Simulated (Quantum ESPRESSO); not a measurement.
# GaP/InP(110) interfaces, stepped through the in-plane cubic lattice constant, part 10 of 11

What law, if any, do the results for GaP/InP(110) interfaces follow against the in-plane cubic lattice constant?

Quantum ESPRESSO 7.5; plane-wave DFT, LDA, GBRV ultrasoft pseudopotentials.

So far. Step 17 (Variable-cell relaxation, 5.818 Å):  The last row is no step: it is a fresh SCF in the final cell with a new plane-wave basis, -2 meV from the row before. Step 19 (Relaxing cell and ions, 5.818 Å):  The last row is no step: it is a fresh SCF in the final cell with a new plane-wave basis, +1 meV from the row before.

## (23) Relaxing cell and ions, 5.893 Å

System of this step: GaP, held at a = 5.893 Å in the (110) plane. The structure is orthorhombic, space group Imm2 (No. 44). The conventional cell has a = 3.630 Å, b = 4.167 Å, c = 5.893 Å, α = 90.00°, β = 90.00°, γ = 90.00°. Nearest to Ga lie 4 P at 2.34 to 2.55 Å. Nearest to P lie 4 Ga at 2.34 to 2.55 Å. Farther neighbours are not listed.

The input, m7.first.relax.in:

```
&control
  prefix = 'm7.first.relax'
  outdir = './out'
  pseudo_dir = './pseudo'
  nstep = 70
  forc_conv_thr = 0.0004
  calculation = 'vc-relax'
/
&system
  ibrav = 0
  nat = 4
  ntyp = 2
  ecutwfc = 48
  ecutrho = 240
  occupations = 'smearing'
  smearing = 'fd'
  degauss = 0.002
/
&electrons
  conv_thr = 1e-09
  mixing_beta = 0.4
  electron_maxstep = 120
/
&ions
/
&cell
  cell_dofree = 'z'
  press_conv_thr = 0.4
/
ATOMIC_SPECIES
  Ga  69.7230  ga_lda_v1.4.uspp.F.UPF
  P   30.9738  p_lda_v1.5.uspp.F.UPF
CELL_PARAMETERS angstrom
  5.89300000000000 0.00000000000000 0.00000000000000
  0.00000000000000 4.16698026153232 0.00000000000000
  0.00000000000000 0.00000000000000 3.62985650582081
ATOMIC_POSITIONS crystal
  Ga  0.000000000000 0.000000000000 0.000000000000
  P   0.250000000000 0.500000000000 0.000000000000
  Ga  0.500000000000 0.500000000000 0.500000000000
  P   0.750000000000 0.000000000000 0.500000000000
K_POINTS automatic
  3 4 4 0 0 0
```

Started as:

```sh
> OMP_NUM_THREADS=1 mpirun -n 4 pw.x -nk 2 -in m7.first.relax.in > m7.first.relax.out
```

Log:

```text
[banner, memory and clock lines left out]
Program PWSCF v.7.5 starts
[...]
Message from routine setup:
[...]
number of electrons       =        48.00
     number of Kohn-Sham states=           29
     kinetic-energy cutoff     =      48.0000  Ry
     charge density cutoff     =     240.0000  Ry
[...]
number of k points=    18  Fermi-Dirac smearing, width (Ry)=  0.0020
[...]
Dense  grid:    37833 G-vectors     FFT dimensions: (  60,  40,  36)
[...]
Starting wfcs are   32 randomized atomic wfcs
[...]
estimated scf accuracy    <      14.11182072 Ry
[...]
estimated scf accuracy    <       1.91304719 Ry
[...]
estimated scf accuracy    <       0.19630605 Ry
[...]
estimated scf accuracy    <       0.00500227 Ry
[...]
estimated scf accuracy    <       0.00085430 Ry
[...]
estimated scf accuracy    <       0.00046230 Ry
[...]
estimated scf accuracy    <       0.00000276 Ry
[...]
estimated scf accuracy    <       0.00000667 Ry
[...]
estimated scf accuracy    <       0.00000016 Ry
[...]
estimated scf accuracy    <       0.00000001 Ry
[...]
the Fermi energy is     6.7588 ev
!    total energy              =    -861.12772542 Ry
     estimated scf accuracy    <          9.2E-10 Ry
     smearing contrib. (-TS)   =      -0.00010943 Ry
     internal energy E=F+TS    =    -861.12761599 Ry
[...]
one-electron contribution =    -815.11695921 Ry
     hartree contribution      =     421.64676029 Ry
     xc contribution           =    -107.17402902 Ry
     ewald contribution        =    -360.48338805 Ry
     convergence has been achieved in  11 iterations
[...]
Total force =     0.038545     Total SCF correction =     0.000017
[...]
estimated scf accuracy    <       0.00010114 Ry
[...]
estimated scf accuracy    <       0.00001492 Ry
[...]
estimated scf accuracy    <       0.00000172 Ry
[...]
estimated scf accuracy    <       0.00000031 Ry
[...]
estimated scf accuracy    <       0.00000001 Ry
[...]
estimated scf accuracy    <          1.5E-09 Ry
[...]
the Fermi energy is     6.6718 ev
!    total energy              =    -861.12992410 Ry
     estimated scf accuracy    <          2.2E-10 Ry
     smearing contrib. (-TS)   =      -0.00011545 Ry
     internal energy E=F+TS    =    -861.12980865 Ry
[...]
one-electron contribution =    -816.13107467 Ry
     hartree contribution      =     422.02152276 Ry
     xc contribution           =    -107.15170933 Ry
     ewald contribution        =    -359.86854741 Ry
     convergence has been achieved in   7 iterations
[...]
Total force =     0.023856     Total SCF correction =     0.000142
[...]
estimated scf accuracy    <       0.00017346 Ry
[...]
estimated scf accuracy    <       0.00002666 Ry
[...]
estimated scf accuracy    <       0.00000300 Ry
[...]
estimated scf accuracy    <       0.00000055 Ry
[...]
estimated scf accuracy    <       0.00000002 Ry
[...]
estimated scf accuracy    <          3.0E-09 Ry
[...]
the Fermi energy is     6.5617 ev
!    total energy              =    -861.13117569 Ry
     estimated scf accuracy    <          1.2E-10 Ry
     smearing contrib. (-TS)   =      -0.00007834 Ry
     internal energy E=F+TS    =    -861.13109735 Ry
[...]
one-electron contribution =    -817.48804799 Ry
     hartree contribution      =     422.52791954 Ry
     xc contribution           =    -107.12370357 Ry
     ewald contribution        =    -359.04726532 Ry
     convergence has been achieved in   7 iterations
[...]
Total force =     0.003790     Total SCF correction =     0.000090
[...]
estimated scf accuracy    <       0.00000198 Ry
[...]
estimated scf accuracy    <       0.00000034 Ry
[...]
estimated scf accuracy    <       0.00000004 Ry
[...]
estimated scf accuracy    <          5.2E-09 Ry
[...]
estimated scf accuracy    <          1.5E-10 Ry
[...]
the Fermi energy is     6.5565 ev
!    total energy              =    -861.13119373 Ry
     estimated scf accuracy    <          3.4E-11 Ry
     smearing contrib. (-TS)   =      -0.00007035 Ry
     internal energy E=F+TS    =    -861.13112338 Ry
[...]
one-electron contribution =    -817.56303978 Ry
     hartree contribution      =     422.55386207 Ry
     xc contribution           =    -107.12138997 Ry
     ewald contribution        =    -359.00055569 Ry
     convergence has been achieved in   6 iterations
[...]
Total force =     0.001419     Total SCF correction =     0.000065
[...]
estimated scf accuracy    <       0.00000018 Ry
[...]
estimated scf accuracy    <       0.00000005 Ry
[...]
estimated scf accuracy    <          3.1E-09 Ry
[...]
estimated scf accuracy    <          4.9E-10 Ry
[...]
estimated scf accuracy    <          2.8E-11 Ry
[...]
the Fermi energy is     6.5615 ev
!    total energy              =    -861.13119833 Ry
     estimated scf accuracy    <          6.7E-12 Ry
     smearing contrib. (-TS)   =      -0.00006622 Ry
     internal energy E=F+TS    =    -861.13113212 Ry
[...]
one-electron contribution =    -817.50783304 Ry
     hartree contribution      =     422.53036629 Ry
     xc contribution           =    -107.12140193 Ry
     ewald contribution        =    -359.03226344 Ry
     convergence has been achieved in   6 iterations
[...]
Total force =     0.000550     Total SCF correction =     0.000016
[...]
estimated scf accuracy    <       0.00000007 Ry
[...]
estimated scf accuracy    <       0.00000002 Ry
[...]
estimated scf accuracy    <          9.9E-10 Ry
[...]
estimated scf accuracy    <          4.7E-11 Ry
[...]
the Fermi energy is     6.5686 ev
!    total energy              =    -861.13120151 Ry
     estimated scf accuracy    <          6.4E-12 Ry
     smearing contrib. (-TS)   =      -0.00006339 Ry
     internal energy E=F+TS    =    -861.13113812 Ry
[...]
one-electron contribution =    -817.42417047 Ry
     hartree contribution      =     422.49623814 Ry
     xc contribution           =    -107.12198734 Ry
     ewald contribution        =    -359.08121845 Ry
     convergence has been achieved in   5 iterations
[...]
Total force =     0.000172     Total SCF correction =     0.000018
[...]
estimated scf accuracy    <       0.00000011 Ry
[...]
estimated scf accuracy    <       0.00000002 Ry
[...]
estimated scf accuracy    <          2.4E-09 Ry
[...]
estimated scf accuracy    <          2.0E-10 Ry
[...]
estimated scf accuracy    <          1.7E-11 Ry
[...]
the Fermi energy is     6.5786 ev
!    total energy              =    -861.13120485 Ry
     estimated scf accuracy    <          1.1E-12 Ry
     smearing contrib. (-TS)   =      -0.00006059 Ry
     internal energy E=F+TS    =    -861.13114426 Ry
[...]
one-electron contribution =    -817.30640104 Ry
     hartree contribution      =     422.44873190 Ry
     xc contribution           =    -107.12300817 Ry
     ewald contribution        =    -359.15046694 Ry
     convergence has been achieved in   6 iterations
[...]
Total force =     0.000064     Total SCF correction =     0.000001
[...]
estimated scf accuracy    <       0.00000006 Ry
[...]
estimated scf accuracy    <          8.6E-09 Ry
[...]
estimated scf accuracy    <          1.0E-09 Ry
[...]
estimated scf accuracy    <          1.9E-10 Ry
[...]
the Fermi energy is     6.5855 ev
!    total energy              =    -861.13120542 Ry
     estimated scf accuracy    <          8.8E-12 Ry
     smearing contrib. (-TS)   =      -0.00005920 Ry
     internal energy E=F+TS    =    -861.13114622 Ry
[...]
one-electron contribution =    -817.22308500 Ry
     hartree contribution      =     422.41540244 Ry
     xc contribution           =    -107.12383247 Ry
     ewald contribution        =    -359.19963119 Ry
     convergence has been achieved in   5 iterations
[...]
Total force =     0.000071     Total SCF correction =     0.000018
[...]
number of electrons       =        48.00
     number of Kohn-Sham states=           29
     kinetic-energy cutoff     =      48.0000  Ry
     charge density cutoff     =     240.0000  Ry
[...]
number of k points=    18  Fermi-Dirac smearing, width (Ry)=  0.0020
[...]
Dense  grid:    38427 G-vectors     FFT dimensions: (  60,  40,  36)
[...]
Starting wfcs are   32 randomized atomic wfcs
[...]
estimated scf accuracy    <      15.17043648 Ry
[...]
estimated scf accuracy    <       2.31440937 Ry
[...]
estimated scf accuracy    <       0.24519018 Ry
[...]
estimated scf accuracy    <       0.00798838 Ry
[...]
estimated scf accuracy    <       0.00070333 Ry
[...]
estimated scf accuracy    <       0.00067262 Ry
[...]
estimated scf accuracy    <       0.00000724 Ry
[...]
estimated scf accuracy    <       0.00000544 Ry
[...]
estimated scf accuracy    <       0.00000032 Ry
[...]
estimated scf accuracy    <          2.4E-09 Ry
[...]
estimated scf accuracy    <          4.0E-09 Ry
[...]
estimated scf accuracy    <          5.0E-11 Ry
[...]
estimated scf accuracy    <          1.4E-11 Ry
[...]
the Fermi energy is     6.5855 ev
!    total energy              =    -861.13139570 Ry
     estimated scf accuracy    <          1.3E-12 Ry
     smearing contrib. (-TS)   =      -0.00005921 Ry
     internal energy E=F+TS    =    -861.13133649 Ry
[...]
one-electron contribution =    -817.22314361 Ry
     hartree contribution      =     422.41523271 Ry
     xc contribution           =    -107.12379440 Ry
     ewald contribution        =    -359.19963119 Ry
     convergence has been achieved in  14 iterations
[...]
Total force =     0.000066     Total SCF correction =     0.000006
[...]
```

Elapsed: 82 s, on 4 MPI ranks of Arm Neoverse V1, shared host; peak memory 0.37 GiB.

Relaxation path:

```tsv
step	energy less that of the first step (eV)	largest force (eV/Å)	volume (Å³)
1	0.0000	0.4955	89.13
2	-0.0299	0.3068	89.79
3	-0.0469	0.0488	90.65
4	-0.0472	0.0183	90.71
5	-0.0473	0.0071	90.70
6	-0.0473	0.0022	90.66
7	-0.0473	0.0008	90.61
8	-0.0473	0.0009	90.57
9	-0.0499	0.0009	90.57
```

```tsv
cell as run	before	after	change
a (Å)	5.893	5.893	+0.0 %
b (Å)	4.167	4.167	+0.0 %
c (Å)	3.630	3.688	+1.6 %
volume (Å³/atom)	22.28	22.64	+1.6 %
```

The atoms that moved most (Å, as changes of fractional coordinates times the final cell):

```tsv
atom	dx	dy	dz	length
Ga1	0.030	0.000	0.000	0.030
P2	-0.030	0.000	0.000	0.030
P4	-0.030	0.000	0.000	0.030
Ga3	0.030	0.000	0.000	0.030
```

 The last row is no step: it is a fresh SCF in the final cell with a new plane-wave basis, -3 meV from the row before.

This step gave:

| Property | Result |
| --- | --- |
| free energy | -11716.2895 eV |
| energy at zero smearing | -11716.2891 eV |
| Fermi energy | 6.585 eV |

## (24) Ground state, 5.893 Å

The input, m7.first.bulk.in:

```
&control
  prefix = 'm7.first.bulk'
  outdir = './out'
  pseudo_dir = './pseudo'
  calculation = 'scf'
  tprnfor = .true.
/
&system
  ibrav = 0
  nat = 4
  ntyp = 2
  ecutwfc = 40
  ecutrho = 200
  occupations = 'smearing'
  smearing = 'fd'
  degauss = 0.002
  nbnd = 28
/
&electrons
  conv_thr = 1e-09
  mixing_beta = 0.4
  electron_maxstep = 120
/
ATOMIC_SPECIES
  Ga  69.7230  ga_lda_v1.4.uspp.F.UPF
  P   30.9738  p_lda_v1.5.uspp.F.UPF
CELL_PARAMETERS angstrom
  5.89300000000000 0.00000000000000 0.00000000000000
  0.00000000000000 4.16698026200000 0.00000000000000
  0.00000000000000 0.00000000000000 3.68836964200000
ATOMIC_POSITIONS crystal
  Ga  0.005024230900 0.000000000000 0.000000000000
  P   0.244975774800 0.500000000000 0.000000000000
  Ga  0.505024203000 0.500000000000 0.500000000000
  P   0.744975791300 0.000000000000 0.500000000000
K_POINTS automatic
  6 8 8 0 0 0
```

Started as:

```sh
> OMP_NUM_THREADS=1 mpirun -n 4 pw.x -nk 4 -in m7.first.bulk.in > m7.first.bulk.out
```

Log:

```text
[banner, memory and clock lines left out]
Program PWSCF v.7.5 starts
[...]
Message from routine setup:
[...]
number of electrons       =        48.00
     number of Kohn-Sham states=           28
     kinetic-energy cutoff     =      40.0000  Ry
     charge density cutoff     =     200.0000  Ry
[...]
number of k points=   100  Fermi-Dirac smearing, width (Ry)=  0.0020
[...]
Dense  grid:    29195 G-vectors     FFT dimensions: (  54,  36,  32)
[...]
Starting wfcs are   32 randomized atomic wfcs
[...]
estimated scf accuracy    <      13.77039840 Ry
[...]
estimated scf accuracy    <       1.82711908 Ry
[...]
estimated scf accuracy    <       0.18066047 Ry
[...]
estimated scf accuracy    <       0.00353977 Ry
[...]
estimated scf accuracy    <       0.00023987 Ry
[...]
estimated scf accuracy    <       0.00042565 Ry
[...]
estimated scf accuracy    <       0.00000198 Ry
[...]
estimated scf accuracy    <       0.00000226 Ry
[...]
estimated scf accuracy    <       0.00000004 Ry
[...]
estimated scf accuracy    <          2.0E-09 Ry
[...]
estimated scf accuracy    <          1.7E-09 Ry
[...]
the Fermi energy is     6.6256 ev
!    total energy              =    -861.13535170 Ry
     estimated scf accuracy    <          1.5E-10 Ry
     smearing contrib. (-TS)   =      -0.00001960 Ry
     internal energy E=F+TS    =    -861.13533210 Ry
[...]
one-electron contribution =    -817.22361415 Ry
     hartree contribution      =     422.40876225 Ry
     xc contribution           =    -107.12084901 Ry
     ewald contribution        =    -359.19963120 Ry
     convergence has been achieved in  12 iterations
[...]
Total force =     0.004753     Total SCF correction =     0.000013
[...]
```

Wall time 42 s (4 MPI ranks); peak memory 0.43 GiB; 2.8 min of CPU time.

Read from the output:

| Property | Result |
| --- | --- |
| free energy | -11716.3433 eV |
| energy at zero smearing | -11716.3432 eV |
| Fermi energy | 6.626 eV |
| valence top, on the run's zero | 6.588 eV |
| conduction bottom, on the run's zero | 6.636 eV |
| gap by band count | 0.04755 eV |

[end of part 10 of 11]

[Logs are printed without paths, hosts, clocks, repeated set-up lines and the standing remarks that a program may print on its own settings, such as how far it seeks lower states.]

[Hosts, paths, dates, database ids (printed as entryN), source tags and the programs' standing remarks are cut or masked in the printed files.]

[Maps of the electrostatic potential energy from the unnamed code leave out the sawtooth potential of an applied field or a dipole correction, so their vacuum need not be flat; planar profiles and work functions include it.]
